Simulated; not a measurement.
**KMgH3 (model cell, started as cubic perovskite with Mg in the octahedra): phonon inputs changed**

Wanted: the effect of changed and faulty phonon settings on KMgH3 (model cell, started as cubic perovskite with Mg in the octahedra).

Main program and level: unnamed code; DFT LDA, scalar-relativistic, plane waves, PAW; PAW set soft_1.

The structure was built from a prototype and need not be the compound's stable phase.

## 1. The starting structure

It takes space group Pm-3m (No. 221, cubic). Conventional cell: a = 3.913 Å, b = 3.913 Å, c = 3.913 Å, α = 90.00°, β = 90.00°, γ = 90.00°. Nearest to K lie 12 H at 2.77 Å. Nearest to Mg lie 6 H at 1.96 Å. Nearest to H lie 2 Mg at 1.96 Å and 4 K at 2.77 Å and 8 H at 2.77 Å. Farther neighbours are not listed.

## 2. Modes at Γ

The cell comes from relaxations at this level that are not shown. The zone centre comes first: it holds the modes that light can see, as far as symmetry allows. The response to a homogeneous field gives the Born charges and the dielectric tensor.

input.yaml

```yaml
crystal:
  lattice:
    - [3.9129695371, 0.0, 0.0]
    - [0.0, 3.9129695371, 0.0]
    - [0.0, 0.0, 3.9129695371]
  atoms:
    - { symbol: K, position: [0.0, 0.0, 0.0] }
    - { symbol: Mg, position: [0.5, 0.5, 0.5] }
    - { symbol: H, position: [0.5, 0.5, 0.0] }
    - { symbol: H, position: [0.5, 0.0, 0.5] }
    - { symbol: H, position: [0.0, 0.5, 0.5] }
kpoints:
  mp_grid: { grid: [8, 8, 8] }
hamiltonian:
  xc: lda
  pseudopotentials: { kind: paw, paw: { folder: soft_1 }, xc_functional: pbe }
scf:
  occupations: { method: fixed }
output:
  eigenvalues: true
phonons:
  method: dfpt
  dielectric: true
  rigid_motions: translations
```

The run is started by

```console
> dft run input.yaml --threads 4 --pin off --max-ram 16384MiB --backend cpu --events-out ev --progress --plain --runs-dir out
```

Numbers of over 12 decimals in the logs are rounded to 6 here.

Log:

```text
Engine: dft, aarch64-unknown-linux-gnu
Pseudopotentials: kind: paw
Pseudopotential: K, paw, valence charge 9, recommended cutoff 420 eV (normal), soft_1/K.paw
Pseudopotential: Mg, paw, valence charge 10, recommended cutoff 420 eV (normal), soft_1/Mg.paw
Pseudopotential: H, paw, valence charge 1, recommended cutoff 420 eV (normal), soft_1/H.paw
Functional definition: SPW92
  exchange = slater_x
  correlation = pw_c
Crystal: 5 atoms, lattice volume = 59.913 Å³
Basis set: ecut = 420 eV, 1189 PW (Γ), exchange–correlation on 54×54×54 points (8 copies of the dense FFT grid, shifted against one another)
Bands: 16, of which v1, the nominal top of the filled ones, is band 11 counted from 1 (10 counted from 0)
Symmetry: 48 space group operations
k-points: 170 of 512 (irreducible under 2 space group operations, time reversal used)
Non-local potential: K, projectors of the file, l = 0: 3, l = 1: 2, l = 2: 2
Non-local potential: Mg, projectors of the file, l = 0: 3, l = 1: 2, l = 2: 1
Non-local potential: H, projectors of the file, l = 0: 2, l = 1: 1
PAW form: soft (Blöchl's): semilocal exchange-correlation on the pseudo side does not see the compensation charge
PAW frozen core: K, regenerated for the run's functional, and the local potential with it (the file was generated under x = pbe(κ = 0.804, μ = 0.219515), c = pbe(β = 0.066725))
PAW frozen core: Mg, regenerated for the run's functional, and the local potential with it (the file was generated under x = pbe(κ = 0.804, μ = 0.219515), c = pbe(β = 0.066725))
PAW one-centre angular grid: K, 110 points (default); XC on 64 Gauss nodes
PAW one-centre angular grid: Mg, 110 points (default); XC on 64 Gauss nodes
PAW one-centre angular grid: H, 110 points (default); XC on 64 Gauss nodes
Initial density: superposition of atomic densities (chi_scale 0.1, normalization cell, long waves kept (reshape's long-wave potential 0.00 eV rms))
Initial wavefunctions: pseudopotential atomic-orbital guess
Functional: x = slater, c = lda
SCF iter   1: F=—  HF=-3447.185236 eV  |F-HF|=—  |Δ(HF+E_count)|=         —  Δρ=6.03e-2  dr2=2.06e0  ethr=3.10e-3  ⟨swp⟩=4.7  Hψ=13709  notcnv=0  defer=428
preconditioner: auto → Resta (q_TF=auto, 2.309 Å⁻¹)  ε∞=2.5  [insulator: Δε(μ)=3.471 eV  Ē_g=13.751 eV  n_scr=18 (ndim 8)  ℏωp=16.6 eV  f_vac=0.000  ε∞_Penn≈2.5]
SCF iter   2: F=—  HF=-3446.508847 eV  |F-HF|=—  |Δ(HF+E_count)|=   6.76e-1  Δρ=2.56e-2  dr2=4.31e-1  ethr=3.10e-3  ⟨swp⟩=2.0  Hψ=4983  notcnv=0  defer=432
SCF iter   3: F=—  HF=-3446.338212 eV  |F-HF|=—  |Δ(HF+E_count)|=   1.71e-1  Δρ=3.35e-3  dr2=4.37e-3  ethr=1.96e-3  ⟨swp⟩=2.0  Hψ=3454  notcnv=0  defer=458
SCF iter   4: F=—  HF=-3446.338109 eV  |F-HF|=—  |Δ(HF+E_count)|=   1.04e-4  Δρ=8.36e-4  dr2=2.12e-4  ethr=1.98e-5  ⟨swp⟩=2.1  Hψ=3760  notcnv=0  defer=503
SCF iter   5: F=—  HF=-3446.338139 eV  |F-HF|=—  |Δ(HF+E_count)|=   3.09e-5  Δρ=5.99e-5  dr2=1.11e-6  ethr=9.61e-7  ⟨swp⟩=2.0  Hψ=4550  notcnv=0  defer=502
SCF iter   6: F=—  HF=-3446.338140 eV  |F-HF|=—  |Δ(HF+E_count)|=   8.66e-7  Δρ=1.49e-5  dr2=7.25e-8  ethr=5.03e-9  ⟨swp⟩=2.3  Hψ=4068  notcnv=0  defer=278
SCF iter   7: F=—  HF=-3446.338140 eV  |F-HF|=—  |Δ(HF+E_count)|=   4.85e-8  Δρ=1.60e-6  dr2=1.41e-9  ethr=3.29e-10  ⟨swp⟩=2.0  Hψ=3556  notcnv=0  defer=278
SCF iter   8: F=-3446.338140 eV  HF=-3446.338140 eV  |F-HF|=4.09e-12  |Δ(HF+E_count)|=  5.33e-10  Δρ=1.87e-7  dr2=2.33e-11  ethr=1.00e-12  ⟨swp⟩=11.8  Hψ=18398  notcnv=0
SCF 1 converged in 8 iterations: F = -3446.338140 eV  dr2 = 2.33e-11
  greatest PAW one-centre occupation: 1.000 electrons in one spin orbital (limit 2), on the Mg atom at site 1 (counted from 0), in its partial waves of l = 1
DFPT response loops at Γ: preconditioner auto → none (the input reference at scf.mixing.eps_inf says where Resta's filter doesn't serve); β = 0.50; Broyden in place of MSR1
SCF converged after 8 iterations
Free energy (F): -3446.338140 eV
Harris-Foulkes:  -3446.338140 eV  (|F-HF|=4.09e-12)
Internal energy: -3446.338140 eV  (E = F + TS)
E sigma→0 (E₀):  -3446.338140 eV
Fermi energy:    3.580608 eV
--- Per-component energies (eV) ---
  E_band       = -459.859608
  E_kinetic    = 366.031347
  E_local      = -2298.380456  (includes V_loc(G=0)·N_el)
  E_nonlocal   = 212.261193
  E_hartree    = 785.501436
  E_xc         = -186.953070
  E_vxc        = -234.007443  (∫ρ·V_xc dr)
  E_paw        = -1024.113509  (= ΣΔE_a)
  E_vpaw       = -76.764618  (= ΣTr[D̂ρ^β])
  E_aug_tail   = -0.002576  (compensation charges beyond the density's cutoff)
  E_ewald      = -1301.090485
  E_core_change = 0.407980  (= ΣΔE_core)
  E_smearing   = -0.000000  (= −TS)
  E_closure    = 0.000000  (closes the sum)
  Σ components = -3446.338140   (vs F -3446.338140, Δ=0.00e0)
--- Band table (eV; the first three rows and the last of 170) ---
  k-point 0: bands = [... 7 lower, -8.7539, -2.3369, 3.0139, 3.0139, 9.3768, 9.3768, 9.3768, 11.6270, ... 1 higher]
  k-point 1: bands = [... 7 lower, -8.7497, -2.1674, 2.7590, 3.0849, 9.2852, 9.2852, 9.4624, 11.1529, ... 1 higher]
  k-point 2: bands = [... 7 lower, -8.7395, -1.6914, 2.0702, 3.2708, 9.0641, 9.0641, 9.8967, 10.2163, ... 1 higher]
  k-point 169: bands = [... 7 lower, -8.9407, 1.2684, 1.2684, 1.2684, 5.9198, 9.1986, 9.1986, 9.1986, ... 1 higher]
--- Phonons (Γ-DFPT): 4 representative perturbations + reference, on 170 of 512 k-points (Σ response iterations 14) ---
  k mesh reduced under 2 symmetry operations, with k and −k counted as one. Each operation leaves every solved perturbation unchanged. A smaller set is not considered because the run solves the response to a homogeneous field
  ASR residual: 1.536e-4 → 0.000e0 eV/Å²; symmetrization residual: 1.046e-6 eV/Å²
  ASR residual per site (eV/Å²): 7.47e-5 1.54e-4 2.49e-5 2.49e-5 2.49e-5
  Γ frequencies (cm⁻¹): 0.00 0.00 0.00 196.42 196.42 196.42 596.05 596.05 596.05 638.27 638.27 638.27 1270.32 1270.32 1270.32
  ε∞ (high-frequency dielectric tensor):
        3.801311     0.000000     0.000000
        0.000000     3.801311     0.000000
        0.000000     0.000000     3.801311
  ε⁰ (static dielectric tensor: ions relaxed, cell fixed):
        8.955194    -0.000000    -0.000000
       -0.000000     8.955194     0.000000
       -0.000000     0.000000     8.955194
  ε⁰ − ε∞ (ionic part):
        5.153883    -0.000000    -0.000000
       -0.000000     5.153883     0.000000
       -0.000000     0.000000     5.153883
  softest optical mode at Γ: 196.42 cm⁻¹; the repairs (sum rule, projections) moved no ω² at Γ by more than (3.31 cm⁻¹)²
  Born effective charges Z* (e; rows j = field, columns β = displacement):
    site 0:
         0.94844    0.00000    0.00000
         0.00000    0.94844    0.00000
         0.00000    0.00000    0.94844
    site 1:
         1.83517    0.00000    0.00000
        -0.00000    1.83517    0.00000
         0.00000    0.00000    1.83517
    site 2:
        -0.80181    0.00000    0.00000
        -0.00000   -0.80181    0.00000
         0.00000    0.00000   -1.17999
    site 3:
        -0.80181    0.00000    0.00000
        -0.00000   -1.17999    0.00000
         0.00000    0.00000   -0.80181
    site 4:
        -1.17999    0.00000    0.00000
        -0.00000   -0.80181    0.00000
         0.00000    0.00000   -0.80181
  Z* charge neutrality: 1.048e-6 e pre-enforcement
  k-mesh period / interband length: 31.3 Å / 1.50 Å = 20.83 at k = (0.0000, 0.0000, -0.5000), direct gap 5.179 eV — 14 or more, which is no proof of convergence
  optical modes at Γ without the LO–TO term, one row a degenerate level:
      ω (cm⁻¹)  modes    IR ((D/Å)²/amu)
        196.42      3             0.4169
        596.05      3           137.9874
        638.27      3             0.0000
       1270.32      3            56.6697
  optical modes at Γ + LO–TO along q̂ = [1.0000, 0.0000, 0.0000]:
      ω (cm⁻¹)  modes    IR ((D/Å)²/amu)
        196.42      2             0.2779
        197.75      1             0.0227
        596.05      2            91.9916
        638.27      3             0.0000
        846.00      1            30.1826
       1270.32      2            37.7798
       1364.44      1            34.8194
  optical modes at Γ + LO–TO along q̂ = [0.0000, 1.0000, 0.0000]:
      ω (cm⁻¹)  modes    IR ((D/Å)²/amu)
        196.42      2             0.2779
        197.75      1             0.0227
        596.05      2            91.9916
        638.27      3             0.0000
        846.00      1            30.1826
       1270.32      2            37.7798
       1364.44      1            34.8194
  optical modes at Γ + LO–TO along q̂ = [0.0000, 0.0000, 1.0000]:
      ω (cm⁻¹)  modes    IR ((D/Å)²/amu)
        196.42      2             0.2779
        197.75      1             0.0227
        596.05      2            91.9916
        638.27      3             0.0000
        846.00      1            30.1826
       1270.32      2            37.7798
       1364.44      1            34.8194
```

Wall time 25 s (4 threads of Arm Neoverse V1, shared host); peak memory 0.78 GiB; 95 s of CPU time.

The column dr2 measures how far the density is from self-consistency, as an energy; F and HF (Harris–Foulkes) agree once it is small.

This step gave:

- gap on the k-mesh: 2.339 eV
- volume per atom: 11.98 Å³
- sum-rule residual before enforcement: 1.54e-4 eV/Å²
- miss of the charge sum rule: 1.05e-6 e
- point group: m-3m
- highest optical mode at the zone centre (no LO-TO term): 1270 cm⁻¹
- lowest optical zone-centre mode: 196.4 cm⁻¹
- mean high-frequency dielectric constant: 3.801
- largest Born charge (third of the trace): 1.835 e
- mean static dielectric constant: 8.955
- top of the zone-centre spectrum with the field: 1364 cm⁻¹

Without the LO-TO term. Patterns of degenerate modes are one choice out of their space. Modes at Γ, with each element's share of the kinetic energy:

```tsv
mode	frequency (cm⁻¹)	symmetry	K %	Mg %	H %
1	0.0	acoustic	59	37	5
2	0.0	acoustic	59	37	5
3	0.0	acoustic	59	37	5
4	196.4	T1u	41	57	3
5	196.4	T1u	41	57	3
6	196.4	T1u	41	57	3
7	596.0	T1u	0	5	94
8	596.0	T1u	0	5	94
9	596.0	T1u	0	5	94
10	638.3	T2u	0	0	100
11	638.3	T2u	0	0	100
12	638.3	T2u	0	0	100
13	1270.3	T1u	0	1	99
14	1270.3	T1u	0	1	99
15	1270.3	T1u	0	1	99
```

Displacements in mode 6 (196.4 cm⁻¹), the largest set to 1:
```
K1   0.05 -0.39 -0.67
Mg2 -0.07  0.59  1.00
H3  -0.04  0.32  0.71
H4  -0.04  0.41  0.55
H5  -0.05  0.32  0.55
```

Displacements in mode 13 (1270.3 cm⁻¹), the largest set to 1:
```
K1   0.00  0.00  0.00
Mg2  0.00  0.02 -0.02
H3   0.00  0.17  1.00
H4   0.00 -0.94 -0.18
H5   0.00  0.17 -0.18
```

Before it was imposed, the acoustic sum rule was missed by 1.5e-4 eV/Å² and the charge sum rule by 1.0e-6 e. Small misses are needed for a sound result but don't prove that mesh and cutoff are converged. The lowest optical mode is real, 196 cm⁻¹.

## 3. Phonons on a q mesh

Stability and thermal properties need the whole zone. Linear response on a 4×4×4 q mesh gives force constants as far as a supercell of that size would, and the tensors from the zone-centre run are typed in so that the long-range dipole term is interpolated apart.

input.yaml, the sections that differ from step 2:

```yaml
phonons:
  method: dfpt
  qmesh: [4, 4, 4]
  temperatures: { t_max: 1000, t_step: 50 }
  qpath:
    path:
      - [[0.0, 0.0, 0.0], [0.0, 0.5, 0.0], [0.5, 0.5, 0.0], [0.0, 0.0, 0.0], [0.5, 0.5, 0.5], [0.0, 0.5, 0.0]]
      - [[0.5, 0.5, 0.5], [0.5, 0.5, 0.0]]
    npoints: 10
  non_analytic_term:
    high_frequency_dielectric_tensor: [[3.8013, 0.0, 0.0], [0.0, 3.8013, 0.0], [0.0, 0.0, 3.8013]]
    born_effective_charges:
      - { species: K, tensor: [[0.9484, 0.0, 0.0], [0.0, 0.9484, 0.0], [0.0, 0.0, 0.9484]] }
      - { species: Mg, tensor: [[1.8352, 0.0, 0.0], [0.0, 1.8352, 0.0], [0.0, 0.0, 1.8352]] }
      - { species: H, tensor: [[-0.8018, 0.0, 0.0], [0.0, -0.8018, 0.0], [0.0, 0.0, -1.18]] }
      - { species: H, tensor: [[-0.8018, 0.0, 0.0], [0.0, -1.18, 0.0], [0.0, 0.0, -0.8018]] }
      - { species: H, tensor: [[-1.18, 0.0, 0.0], [0.0, -0.8018, 0.0], [0.0, 0.0, -0.8018]] }
    source: "zone-centre run at this cell"
# crystal, kpoints, hamiltonian, scf, output: as in step 2
```

Log:

```text
[...]
Crystal: 5 atoms, lattice volume = 59.913 Å³
Basis set: ecut = 420 eV, 1189 PW (Γ), exchange–correlation on 54×54×54 points (8 copies of the dense FFT grid, shifted against one another)
Bands: 16, of which v1, the nominal top of the filled ones, is band 11 counted from 1 (10 counted from 0)
Symmetry: 48 space group operations
k-points: 35 of 512
[...]
SCF iter   1: F=—  HF=-3447.185238 eV  |F-HF|=—  |Δ(HF+E_count)|=         —  Δρ=6.03e-2  dr2=2.06e0  ethr=3.10e-3  ⟨swp⟩=4.7  Hψ=2822  notcnv=0  defer=82
[...]
SCF iter   9: F=-3446.338140 eV  HF=-3446.338140 eV  |F-HF|=0.00e0  |Δ(HF+E_count)|=    0.00e0  Δρ=1.68e-8  dr2=1.39e-13  ethr=1.00e-12  ⟨swp⟩=10.8  Hψ=3447  notcnv=0
SCF 1 converged in 9 iterations: F = -3446.338140 eV  dr2 = 1.39e-13
[...]
NSCF: frozen V_eff on 35 k-points
[...]
DFPT response loops at q = (0, 0, 0) (fractional): preconditioner auto → none (the input reference at scf.mixing.eps_inf says where Resta's filter doesn't serve); β = 0.50; Broyden in place of MSR1
[...]
SCF converged after 9 iterations
Free energy (F): -3446.338140 eV
[...]
Internal energy: -3446.338140 eV  (E = F + TS)
E sigma→0 (E₀):  -3446.338140 eV
Fermi energy:    3.580611 eV
[...]
--- Band table (eV; the first three rows and the last of 35) ---
  k-point 0: bands = [... 7 lower, -8.7539, -2.3369, 3.0139, 3.0139, 9.3768, 9.3768, 9.3768, 11.6270, ... 1 higher]
  k-point 1: bands = [... 7 lower, -8.7497, -2.1673, 2.7590, 3.0849, 9.2852, 9.2852, 9.4624, 11.1529, ... 1 higher]
  k-point 2: bands = [... 7 lower, -8.7395, -1.6914, 2.0702, 3.2708, 9.0641, 9.0641, 9.8967, 10.2163, ... 1 higher]
  k-point 34: bands = [... 7 lower, -8.9407, 1.2684, 1.2684, 1.2684, 5.9198, 9.1986, 9.1986, 9.1986, ... 1 higher]
--- Phonons (Γ-DFPT): 4 representative perturbations + reference (Σ response iterations 14) ---
  ASR residual: 6.569e-6 → 0.000e0 eV/Å²; symmetrization residual: 3.026e-7 eV/Å²
  ASR residual per site (eV/Å²): 3.92e-6 4.84e-6 6.57e-6 6.57e-6 6.57e-6
[...]
--- Phonons (arbitrary-q DFPT): 10 irreducible q on the 4×4×4 mesh ---
  q = [0.0000, 0.0000, 0.0000] (star 1, of the zone-centre solve; hermiticity 1.08e-7, symmetrization 8.41e-13): -0.00 -0.00 -0.00 196.42 196.42 196.42 596.05 596.05 596.05 638.27 638.27 638.27 1270.32 1270.32 1270.32
  q = [0.0000, 0.0000, 0.2500] (star 6, 9 solved perturbations in 1560 linear systems a pass and spin channel, the states on 200 of 512 k-point pairs; hermiticity 1.97e-7, symmetrization 4.07e-13): 91.10 91.10 121.79 190.99 190.99 226.62 611.80 611.80 645.54 645.54 658.67 846.35 1266.68 1266.68 1359.88
[...]
q = [0.0000, 0.2500, -0.5000] (star 12, 15 solved perturbations on 200 of 512 k-point pairs; hermiticity 1.37e-7, symmetrization 1.57e-14): 128.90 129.12 138.77 196.20 247.63 272.79 530.33 652.53 659.51 671.53 716.44 839.76 1167.64 1260.69 1399.78
[...]
sum rule: each row above includes the acoustic sum rule's correction from the zone centre's row sums; it moved no ω² by more than (1.33 cm⁻¹)²
  mesh force constants: q→R imaginary residual 1.40e-18; ASR residual 6.569e-6 → 0.000e0 eV/Å²; symmetrization residual 2.665e-15 eV/Å²
  interpolated dispersion: 63 rows × 15 modes
  density of states and harmonic sums: on the 16×16×16 q-mesh, interpolated from the force constants of a 4×4×4 supercell (with the dipole–dipole term of supplied tensors)
  largest difference from the sums on the solved wave vectors: F 1.12e-2 eV, S 1.53e-5 and C_V 3.92e-6 eV/K
  zero-point energy: 0.553002 eV/cell   skipped modes (ω ≤ 0): 3   left out of the sums: 4.88e-5 of the cell's modes: C_V's classical limit lies that fraction below 3 k_B per atom; for a crystal, a wire or a layer, F and S can be off by more, and a phonons.interpolated_qmesh denser along its periods is the remedy for the sampling
```

It took 5.3 min on 4 threads; peak memory 1.3 GiB; 21 min of CPU time.

Numbers from this step:

```
sum-rule residual before enforcement                       : 6.57e-6 eV/Å²
lowest frequency on the path                               : 0 cm⁻¹
highest frequency on the path or at a solved wavevector    : 1460 cm⁻¹
mean frequency                                             : 594.7 cm⁻¹
Debye temperature (second moment)                          : 1344 K
logarithmic mean frequency                                 : 439 cm⁻¹
lowest mode on the q mesh (acoustic modes at Γ apart)      : 91.1 cm⁻¹
zero-point energy per atom                                 : 110.6 meV
heat capacity at 300 K                                     : 14.33 J/(mol atoms K)
vibrational entropy at 300 K                               : 14.24 J/(mol atoms K)
edges of the widest gap between branches, on path and mesh : 846.5, 1092 cm⁻¹
```

Frequencies (cm⁻¹) solved at each irreducible wavevector; negative means imaginary. Frequencies by wavevector, by row:

```tsv
q in reciprocal lattice units	star	mode 1	mode 2	mode 3	mode 4	mode 13	mode 14	mode 15
0 0 0	1	0	0	0	196.4	1270	1270	1270
0 0 0.25	6	91.1	91.1	121.8	191	1267	1267	1360
0 0 -0.5	3	130.5	130.5	162.8	183.2	1263	1263	1355
0 0.25 0.25	12	101.3	114.2	145.1	192.9	1202	1264	1392
0 0.25 -0.5	12	128.9	129.1	138.8	196.2	1168	1261	1400
0 -0.5 -0.5	3	127.3	131	131	206.7	1092	1259	1418
0.25 0.25 0.25	8	122	122	136.9	238.9	1199	1199	1419
0.25 0.25 -0.5	12	127.8	137.3	140	239.4	1154	1196	1430
0.25 -0.5 -0.5	6	138.4	140	140	261.6	1100	1180	1445
-0.5 -0.5 -0.5	1	148.7	148.7	148.7	308.6	1108	1108	1460
```

Symmetry leaves 10 wavevectors to solve. The lowest mode among them, the acoustic zeros apart, lies at q = (0, 0, 0.25) and is real, 91.1 cm⁻¹.

(Continued in part 2 of 2.)

[Logs are printed without paths, hosts, clocks, repeated set-up lines and the standing remarks that a program may print on its own settings, such as how far it seeks lower states.]

[Hosts, paths, dates, database ids (printed as entryN), source tags and the programs' standing remarks are cut or masked in the printed files.]
